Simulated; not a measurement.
Computed results, one entry a study.

```json
{"subject": "Simulated STM of Cu(111)-(2x2)-Pb, top site", "lattice_ang": [[5.1053, 0.0, 0.0], [2.5527, 4.4213, 0.0], [0.0, 0.0, 26.0878]], "atoms": [["Cu", 0.0, 0.0, 0.3258], ["Cu", 0.0, 0.5, 0.3258], ["Cu", 0.5, 0.0, 0.3258], ["Cu", 0.5, 0.5, 0.3258], ["Cu", 0.1667, 0.1667, 0.4057], ["Cu", 0.1667, 0.6667, 0.4057], ["Cu", 0.6667, 0.1667, 0.4057], ["Cu", 0.6667, 0.6667, 0.4057], ["Cu", 0.3333, 0.3333, 0.4884], ["Cu", 0.3396, 0.8302, 0.4849], ["Cu", 0.8302, 0.3396, 0.4849], ["Cu", 0.8302, 0.8302, 0.4849], ["Cu", 1.0, 0.0, 0.5578], ["Cu", 0.9988, 0.5006, 0.571], ["Cu", 0.5006, 0.9988, 0.571], ["Cu", 0.5006, 0.5006, 0.571], ["Pb", 1.0, 0.0, 0.6543]], "method": "plane-wave DFT, PBE, built-in PAW; Tersoff-Hamann images (and 1 further level or step)", "program": "unnamed code", "settings_of_one_run": "cutoff 420 eV, 12×12×1 k-mesh, Fermi-Dirac occupations, smearing width 0.05 eV, surface Cu(111)-(2x2)-Pb, top site, biases (-0.05, -0.4, -1.2, 0.05, 0.4, 1.2) V, heights (3, 4.5) Å, PAW set soft 2", "cost": "4 runs, 3.2 min in all on 4 threads of Intel Xeon 6975P-C (Granite Rapids), shared host (the runs of this entry)", "notes": "The program’s warnings: published levels not confirmed and xc potential rough in thin density. Windows of 0.1 eV or less hold few states of the mesh, so their images are sensitive to sampling. The in-plane cell was held at the value typed in, not relaxed. Spin-orbit coupling is left out, which matters for the bands of elements this heavy.", "results": {"work_function": "3.79 eV", "filled_states_sample_bias_minus_0p05_v_setpoint_the_mean_density_at_3_a": "corrugation 0.56 Å, highest over Pb", "filled_states_sample_bias_minus_0p05_v_setpoint_the_mean_density_at_4p5_a": "corrugation 0.25 Å, highest over Pb", "filled_states_sample_bias_minus_0p4_v_setpoint_the_mean_density_at_3_a": "corrugation 0.67 Å, highest over Pb", "filled_states_sample_bias_minus_0p4_v_setpoint_the_mean_density_at_4p5_a": "corrugation 0.31 Å, highest over Pb", "filled_states_sample_bias_minus_1p2_v_setpoint_the_mean_density_at_3_a": "corrugation 0.80 Å, highest over Pb", "filled_states_sample_bias_minus_1p2_v_setpoint_the_mean_density_at_4p5_a": "corrugation 0.37 Å, highest over Pb", "empty_states_sample_bias_plus_0p05_v_setpoint_the_mean_density_at_3_a": "corrugation 1.1 Å, highest over Pb", "empty_states_sample_bias_plus_0p05_v_setpoint_the_mean_density_at_4p5_a": "corrugation 0.32 Å, highest over Pb", "empty_states_sample_bias_plus_0p4_v_setpoint_the_mean_density_at_3_a": "corrugation 0.76 Å, highest over Pb", "empty_states_sample_bias_plus_0p4_v_setpoint_the_mean_density_at_4p5_a": "corrugation 0.32 Å, highest over Pb", "empty_states_sample_bias_plus_1p2_v_setpoint_the_mean_density_at_3_a": "corrugation 0.69 Å, highest over Pb", "empty_states_sample_bias_plus_1p2_v_setpoint_the_mean_density_at_4p5_a": "corrugation 0.31 Å, highest over Pb"}}
```

[Logs are printed without paths, hosts, clocks, repeated set-up lines and the standing remarks that a program may print on its own settings, such as how far it seeks lower states.]

[Hosts, paths, dates, database ids (printed as entryN), source tags and the programs' standing remarks are cut or masked in the printed files.]
